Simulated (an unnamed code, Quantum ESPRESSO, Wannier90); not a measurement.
# Ballistic channels from Wannier functions: straight Al chain, spacing 2.23 Å, part 3 of 5

How many channels does the wire offer, and does a small Wannier basis get them right? The wire: straight Al chain, spacing 2.23 Å.

Quantum ESPRESSO 7.5 and Wannier90 3.1.0; plane-wave DFT, PBE, GBRV ultrasoft pseudopotentials; cross-check by the unnamed code with PAW datasets.

So far. Step 2 (SCF with pw.x): The run needed 9 iterations to bring the estimated error under 1e-07 Ry.

## Step 6: Wannier functions and transport

Level of this step: maximally localised Wannier functions and ballistic conductance; plane-wave DFT, PBE, GBRV ultrasoft pseudopotentials (Wannier90).

After disentangling and localising, transport_mode = bulk builds principal layers from hoppings within dist_cutoff and counts open channels.

File wan.win:

```
num_wann = 4
num_bands = 11
num_iter = 200
num_print_cycles = 20
conv_tol = 1e-8
conv_window = 5
guiding_centres = true
dis_num_iter = 1500
dis_conv_tol = 1e-8
dis_win_min = -13.8509
dis_win_max = 6.1491
dis_froz_max = -1.3509
search_shells = 120
fermi_energy = -2.8509

transport = true
transport_mode = bulk
one_dim_axis = z
dist_cutoff = 17.76
dist_cutoff_mode = one_dim
tran_win_min = -4.0
tran_win_max = 2.0
tran_energy_step = 0.02

bands_plot = true
bands_num_points = 96
begin kpoint_path
G 0.0 0.0 0.0 Z 0.0 0.0 0.5
end kpoint_path

begin projections
Al:s;p
end projections

begin unit_cell_cart
ang
  8.0000000000 0.0000000000 0.0000000000
  0.0000000000 8.0000000000 0.0000000000
  0.0000000000 0.0000000000 2.2320000000
end unit_cell_cart

begin atoms_frac
  Al 0.0000000000 0.0000000000 0.0000000000
end atoms_frac

mp_grid = 1 1 16
begin kpoints
  0.0 0.0 0.0000000000
  0.0 0.0 0.0625000000
  0.0 0.0 0.1250000000
  0.0 0.0 0.1875000000
  0.0 0.0 0.2500000000
  0.0 0.0 0.3125000000
  0.0 0.0 0.3750000000
  0.0 0.0 0.4375000000
  0.0 0.0 0.5000000000
  0.0 0.0 0.5625000000
  0.0 0.0 0.6250000000
  0.0 0.0 0.6875000000
  0.0 0.0 0.7500000000
  0.0 0.0 0.8125000000
  0.0 0.0 0.8750000000
  0.0 0.0 0.9375000000
end kpoints
```

Started as:

```console
$ OMP_NUM_THREADS=1 wannier90.x wan > wan.run.log
```

What it wrote:

```text
[banner, memory and clock lines left out]
+---------------------------------------------------+
             |                                                   |
             |                   WANNIER90                       |
             |                                                   |
             +---------------------------------------------------+
             |                                                   |
             |        Welcome to the Maximally-Localized         |
             |        Generalized Wannier Functions code         |
             |                             |
             |                                                   |
             |                                                   |
             |  Wannier90 Developer Group:                       |
             |    Giovanni Pizzi    (EPFL)                       |
             |    Valerio Vitale    (Cambridge)                  |
             |    David Vanderbilt  (Rutgers University)         |
             |    Nicola Marzari    (EPFL)                       |
             |    Ivo Souza         (Universidad del Pais Vasco) |
             |    Arash A. Mostofi  (Imperial College London)    |
             |    Jonathan R. Yates (University of Oxford)       |
             |                                                   |
             |  For the full list of Wannier90 3.x authors,      |
             |  please check the code documentation and the      |
             |  README on the GitHub page of the code            |
             |                                                   |
             |                                                   |
             |                                                   |
             |  [ref] "Wannier90 as a community code:            |
             |        new features and applications",            |
             |        165902 (2020).                             |
             |            |
             |                                                   |
             |  in any publications arising from the use of      |
             |                                                   |
             |  [ref] "Maximally Localized Generalised Wannier   |
             |         Functions for Composite Energy Bands"     |
             |         N. Marzari and D. Vanderbilt              |
             |         Phys. Rev. B 56 12847 (1997)              |
             |                                                   |
             |  [ref] "Maximally Localized Wannier Functions     |
             |         for Entangled Energy Bands"               |
             |         I. Souza, N. Marzari and D. Vanderbilt    |
             |         Phys. Rev. B 65 035109 (2001)             |
             |                                                   |
             |                                                   |
             | Copyright (c) 1996-2020                           |
             |        The Wannier90 Developer Group and          |
             |        individual contributors                    |
             |                                                   |
             |      Release: 3.1.0        5th March    2020      |
             |                                                   |
             | This program is free software; you can            |
             | redistribute it and/or modify it under the terms  |
             | of the GNU General Public License as published by |
             | the Free Software Foundation; either version 2 of |
             | the License, or (at your option) any later version|
             |                                                   |
             | This program is distributed in the hope that it   |
             | will be useful, but WITHOUT ANY WARRANTY; without |
             | even the implied warranty of MERCHANTABILITY or   |
             | FITNESS FOR A PARTICULAR PURPOSE. See the GNU     |
             | General Public License for more details.          |
             |                                                   |
             | You should have received a copy of the GNU General|
             | Public License along with this program; if not,   |
             | write to the Free Software Foundation, Inc.,      |
             | 675 Mass Ave, Cambridge, MA 02139, USA.           |
             |                                                   |
             +---------------------------------------------------+
[date or host left out]
             +---------------------------------------------------+

 ******************************************************************************
 * -> Using CODATA 2006 constant values                                       *
 *    (                      *
 * -> Using Bohr value from CODATA                                            *
 ******************************************************************************

 Running in serial (with parallel executable)

                                    ------
                                    SYSTEM
                                    ------

                              Lattice Vectors (Ang)
                    a_1     8.000000   0.000000   0.000000
                    a_2     0.000000   8.000000   0.000000
                    a_3     0.000000   0.000000   2.232000

                   Unit Cell Volume:     142.84800  (Ang^3)

                        Reciprocal-Space Vectors (Ang^-1)
                    b_1     0.785398   0.000000   0.000000
                    b_2     0.000000   0.785398   0.000000
                    b_3     0.000000   0.000000   2.815047

 *----------------------------------------------------------------------------*
 |   Site       Fractional Coordinate          Cartesian Coordinate (Ang)     |
 +----------------------------------------------------------------------------+
 | Al   1   0.00000   0.00000   0.00000   |    0.00000   0.00000   0.00000    |
 *----------------------------------------------------------------------------*
                                ------------
                                K-POINT GRID
                                ------------

             Grid size =  1 x  1 x 16      Total points =   16

 *---------------------------------- MAIN ------------------------------------*
 |  Number of Wannier Functions               :                 4             |
 |  Number of Objective Wannier Functions     :                 4             |
 |  Number of input Bloch states              :                11             |
 |  Output verbosity (1=low, 5=high)          :                 1             |
[...]
+--------------------------------------------------------------------+<-- CONV
 | Iter  Delta Spread     RMS Gradient      Spread (Ang^2)      Time  |<-- CONV
 +--------------------------------------------------------------------+<-- CONV

 Initial State
  WF centre and spread    1  (  0.000000, -0.000000,  0.000000 )     2.54900148
  WF centre and spread    2  (  1.249994,  0.000000, -1.116000 )    18.34134903
  WF centre and spread    3  ( -0.000000, -0.000000,  0.000000 )     2.79948736
  WF centre and spread    4  ( -0.000000,  0.000000, -0.000000 )     2.79945843
  Sum of centres and spreads (  1.249994,  0.000000, -1.116000 )    26.48929631

      0     0.265E+02     0.0000000000       26.4892963082       0.19  <-- CONV
        O_D=     15.1536100 O_OD=      3.4741374 O_TOT=     26.4892963 <-- SPRD
 Cycle:      1
  WF centre and spread    1  ( -0.000020, -0.000000, -0.000075 )     2.53211149
  WF centre and spread    2  (  0.980523,  0.000000, -1.115929 )    16.33148867
  WF centre and spread    3  ( -0.030529,  0.000000, -0.000023 )     2.98125960
  WF centre and spread    4  ( -0.000000,  0.000000, -0.000000 )     2.79945843
  Sum of centres and spreads (  0.949973,  0.000000, -1.116027 )    24.64431818

      1    -0.184E+01    42.0328161706       24.6443181809       0.19  <-- CONV
        O_D=     12.9965276 O_OD=      3.7862417 O_TOT=     24.6443182 <-- SPRD
 Delta: O_D= -0.2157082E+01 O_OD=  0.3121043E+00 O_TOT= -0.1844978E+01 <-- DLTA
 Cycle:     20
  WF centre and spread    1  (  0.945568,  0.000000,  0.003234 )     2.93930683
  WF centre and spread    2  ( -0.001915, -0.000000, -1.119111 )     1.92387397
  WF centre and spread    3  ( -0.622331,  0.000000,  0.000233 )     2.67069761
  WF centre and spread    4  ( -0.000000,  0.000000, -0.000000 )     2.79945843
  Sum of centres and spreads (  0.321323,  0.000000, -1.115644 )    10.33333684

     20    -0.411E-01     0.6363582148       10.3333368431       0.19  <-- CONV
        O_D=      0.1264028 O_OD=      2.3453852 O_TOT=     10.3333368 <-- SPRD
 Delta: O_D= -0.1841760E-01 O_OD= -0.2269190E-01 O_TOT= -0.4110950E-01 <-- DLTA
 Cycle:     40
  WF centre and spread    1  (  1.191198, -0.000000,  0.000006 )     2.37152840
  WF centre and spread    2  (  0.001527, -0.000000, -1.116030 )     1.89367744
  WF centre and spread    3  ( -1.184945,  0.000000,  0.000047 )     2.35164941
  WF centre and spread    4  ( -0.000000,  0.000000, -0.000000 )     2.79945843
  Sum of centres and spreads (  0.007781,  0.000000, -1.115976 )     9.41631368

     40    -0.260E-03     0.0519946757        9.4163136804       0.20  <-- CONV
        O_D=      0.1083847 O_OD=      1.4463801 O_TOT=      9.4163137 <-- SPRD
 Delta: O_D=  0.4467063E-03 O_OD= -0.7069366E-03 O_TOT= -0.2602303E-03 <-- DLTA
 Cycle:     60
[...]
Sum of centres and spreads (  0.000386,  0.000000, -1.116000 )     9.41583122

     60    -0.135E-05     0.0029633270        9.4158312229       0.20  <-- CONV
        O_D=      0.1107516 O_OD=      1.4435307 O_TOT=      9.4158312 <-- SPRD
 Delta: O_D=  0.5558997E-04 O_OD= -0.5694067E-04 O_TOT= -0.1350696E-05 <-- DLTA
 Cycle:     80
  WF centre and spread    1  (  1.190981,  0.000000, -0.000000 )     2.37318374
  WF centre and spread    2  (  0.000003, -0.000000, -1.116000 )     1.87003353
  WF centre and spread    3  ( -1.190968,  0.000000, -0.000000 )     2.37315017
  WF centre and spread    4  ( -0.000000, -0.000000, -0.000000 )     2.79945843
  Sum of centres and spreads (  0.000017,  0.000000, -1.116000 )     9.41582587

     80    -0.139E-07     0.0003406101        9.4158258707       0.21  <-- CONV
        O_D=      0.1112357 O_OD=      1.4430412 O_TOT=      9.4158259 <-- SPRD
 Delta: O_D=  0.5104747E-05 O_OD= -0.5118627E-05 O_TOT= -0.1388065E-07 <-- DLTA

             <<<     Delta < 1.000E-08  over  5 iterations     >>>
             <<< Wannierisation convergence criteria satisfied >>>

 Final State
  WF centre and spread    1  (  1.191008,  0.000000, -0.000000 )     2.37326467
  WF centre and spread    2  (  0.000002, -0.000000, -1.116000 )     1.86986158
  WF centre and spread    3  ( -1.191004,  0.000000,  0.000000 )     2.37324115
  WF centre and spread    4  ( -0.000000, -0.000000, -0.000000 )     2.79945843
  Sum of centres and spreads (  0.000006,  0.000000, -1.116000 )     9.41582582

         Spreads (Ang^2)       Omega I      =     7.861548899
        ================       Omega D      =     0.111265370
                               Omega OD     =     1.443011554
    Final Spread (Ang^2)       Omega Total  =     9.415825823

 Writing checkpoint file wan.chk... done

 *---------------------------------------------------------------------------*
 |                               PLOTTING                                    |
 *---------------------------------------------------------------------------*

 Translated centres
    translation centre in fractional coordinate:  0.000000  0.000000  0.000000
  WF centre     1  (  1.191008,  0.000000, -0.000000 )
  WF centre     2  (  0.000002, -0.000000, -1.116000 )
  WF centre     3  ( -1.191004,  0.000000,  0.000000 )
  WF centre     4  ( -0.000000, -0.000000, -0.000000 )

 Calculating interpolated band-structure

 *---------------------------------------------------------------------------*
 |                              TRANSPORT                                    |
 *---------------------------------------------------------------------------*

 Calculation of Quantum Conductance and DoS: bulk mode

 Maximum imaginary part of the real-space Hamiltonian:     0.090358

     Maximum real part of the real-space Hamiltonian at each lattice point
            Lattice point R           Max |H_ij(R)|
                  -9                     0.000000
                  -8                     0.000399
                  -7                     0.002776
                  -6                     0.017859
                  -5                     0.052842
                  -4                     0.106511
                  -3                     0.197601
                  -2                     0.413406
                  -1                     2.200312
                   0                     3.821832
                   1                     2.200312
                   2                     0.413406
                   3                     0.197601
                   4                     0.106511
                   5                     0.052842
                   6                     0.017859
                   7                     0.002776
                   8                     0.000399
                   9                     0.000000

 Number of unit cells inside the principal layer:     8
 Number of Wannier Functions inside the principal layer:    32

 Calculating quantum conductance and density of states... done

 All done: wannier90 exiting
[key lines of the parts left out:]
|  Fermi energy (eV)                         :            -2.851             |
```

Read from the output:

```
lead channels at the Fermi level, one spin                                        : 2.000
total spread                                                                      : 9.416 Å²
gauge-invariant spread                                                            : 7.862 Å²
largest misfit to plane-wave levels between mesh points, inside the frozen window : 0.01394 eV
```

Per spin. The quantum conductance of the perfect wire, open channels by energy, zero at the Fermi level:

| energy (eV) | quantum conductance of the perfect wire, open channels |
| --- | --- |
| -4.000 | 1 |
| -3.800 | 1 |
| -3.600 | 1 |
| -3.400 | 1 |
| -3.200 | 1 |
| -3.000 | 1 |
| -2.800 | 1 |
| -2.600 | 1 |
| -2.400 | 1 |
| -2.200 | 1 |
| -2.000 | 1 |
| -1.800 | 1 |
| -1.600 | 1 |
| -1.400 | 1 |
| -1.200 | 1 |
| -1.020 | 1.000 |
| -0.800 | 1.4e-7 |
| -0.600 | 1.1e-8 |
| -0.400 | 2.00 |
| -0.200 | 2 |
| 0.000 | 2 |
| 0.200 | 2 |
| 0.400 | 2 |
| 0.600 | 2 |
| 0.800 | 2 |
| 1.000 | 2 |
| 1.200 | 2 |
| 1.400 | 2 |
| 1.600 | 2 |
| 1.800 | 2 |
| 2.000 | 2 |

Wannier functions:

| no. | x (Å) | y (Å) | z (Å) | spread (Å²) |
| --- | --- | --- | --- | --- |
| 1 | 1.191 | 0 | 0 | 2.373 |
| 2 | 2.00e-6 | 0 | -1.116 | 1.87 |
| 3 | -1.191 | 0 | 0 | 2.373 |
| 4 | 0 | 0 | 0 | 2.799 |

The electronic bands at the labelled points (eV, zero at the Fermi level; # counts the bands kept):

| point | #1 | #2 | #3 | #4 |
| --- | --- | --- | --- | --- |
| Γ | -6.59 | -0.45 | -0.45 | 4.06 |
| halfway | -4.82 | 1.31 | 1.31 | 5.65 |
| Z | -0.97 | 2.16 | 6.52 | 6.52 |

The electronic bands as a text plot (rows in eV, shown from -6.6 to 4.1 only):

```
    3.8 |*                                         ****
    3.4 |                                         *    **
    3.0 |                                      ***       **
    2.5 |                                   ***            ***
    2.1 |                                ***                  ***
    1.6 |                             ***
    1.2 |                         ****
    0.7 |                     ****
    0.3 |               ******
   -0.2 |      *********
   -0.6 |******
   -1.0 |                                                    ****
   -1.5 |                                                ****
   -1.9 |                                              **
   -2.4 |                                           ***
   -2.8 |                                        ***
   -3.3 |                                      **
   -3.7 |                                   ***
   -4.1 |                               ****
   -4.6 |                            ***
   -5.0 |                        ****
   -5.5 |                    ****
   -5.9 |              ******
   -6.4 |**************
         Γ                                                      Z
```

Bands and channels are those of the Wannier model: bands that were not projected, and all outside the frozen window, are missing or only approximate.

## Step 7: Neighbour list from wannier90 -pp, with num_iter = 0

How much does a setting matter? One run is repeated with a change.

wan_w.win is the input of step 6 with these lines changed:

```diff
@@ -2,3 +2,3 @@
 num_bands = 11
-num_iter = 200
+num_iter = 0
 num_print_cycles = 20
```

Started as:

```console
$ OMP_NUM_THREADS=1 wannier90.x -pp wan_w > wan_w.pp.log
```

## Step 8: Overlaps and projections

The same post-processing, on the changed run.

File wan_w.p2w.in:

```
&inputpp
  prefix = 'nscf'
  outdir = './out'
  seedname = 'wan_w'
  write_mmn = .true.
  write_amn = .true.
  write_unk = .false.
/
```

Started as:

```console
$ OMP_NUM_THREADS=1 mpirun -n 2 pw2wannier90.x -in wan_w.p2w.in > wan_w.p2w.out
```

[end of part 3 of 5]

[Logs are printed without paths, hosts, clocks, repeated set-up lines and the standing remarks that a program may print on its own settings, such as how far it seeks lower states.]

[Hosts, paths, dates, database ids (printed as entryN), source tags and the programs' standing remarks are cut or masked in the printed files.]

[Maps of the electrostatic potential energy from the unnamed code leave out the sawtooth potential of an applied field or a dipole correction, so their vacuum need not be flat; planar profiles and work functions include it.]
